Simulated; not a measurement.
Consider SrMoO3 (Pm-3m).

Symmetry: Pm-3m, No. 221, cubic system. The conventional cell has a = 3.976 Å, b = 3.976 Å, c = 3.976 Å, α = 90.00°, β = 90.00°, γ = 90.00°. Nearest to Sr lie 12 O at 2.81 Å. Nearest to Mo lie 6 O at 1.99 Å. Nearest to O lie 2 Mo at 1.99 Å and 4 Sr at 2.81 Å. Farther neighbours and most contacts between anions are not listed.

```yaml
crystal:
  lattice:
    - [0.00000, -3.97600, 0.00000]
    - [0.00000, 0.00000, 3.97600]
    - [-3.97600, 0.00000, 0.00000]
  atoms:
    - { symbol: Sr, position: [0.00000, 0.00000, 0.00000] }
    - { symbol: Mo, position: [0.50000, 0.50000, 0.50000] }
    - { symbol: O, position: [0.50000, 0.50000, 0.00000] }
    - { symbol: O, position: [0.50000, 0.00000, 0.50000] }
    - { symbol: O, position: [0.00000, 0.50000, 0.50000] }
```

 The program's search for lower electronic states was switched off, so nothing shows that the state found is the lowest. PAW set soft_2, made with PBE.

A constrained-RPA run (non-magnetic LDA; Mo t2g, bands v1 to c2, 6×6×6 mesh, medium accuracy) builds 3 functions on bands 3.8 eV wide, with 2.0 electrons in the window. The bare on-site interaction is 11.6 eV and the bare J 0.40 eV.

What U and J survive the screening?

On the Mo t2g shell, U = 3.01 eV (26 % of the bare value), U′ = 2.40 eV, J = 0.29 eV.

The parent state is non-magnetic and the interaction static (zero frequency); U depends on the window and the orbitals, so it belongs to this model alone.

Measured cost: 67 s on 16 threads of Arm Neoverse N1, shared host (SCF and constrained RPA, LDA, SrMoO3, 5 atoms, k-mesh 6×6×6, cutoff 420 eV, screening k-mesh 6×6×6).

[Paths, hosts, dates, memory and timing lines, banners, echoed tables and standing remarks are left out of the program output.]

[Logs are printed without paths, hosts, clocks, repeated set-up lines and the standing remarks that a program may print on its own settings, such as how far it seeks lower states.]

[Runs of the session that timed out or met a known fault of the program may be left out.]

[Hosts, paths, dates, database ids (printed as entryN), source tags and the programs' standing remarks are cut or masked in the printed files.]
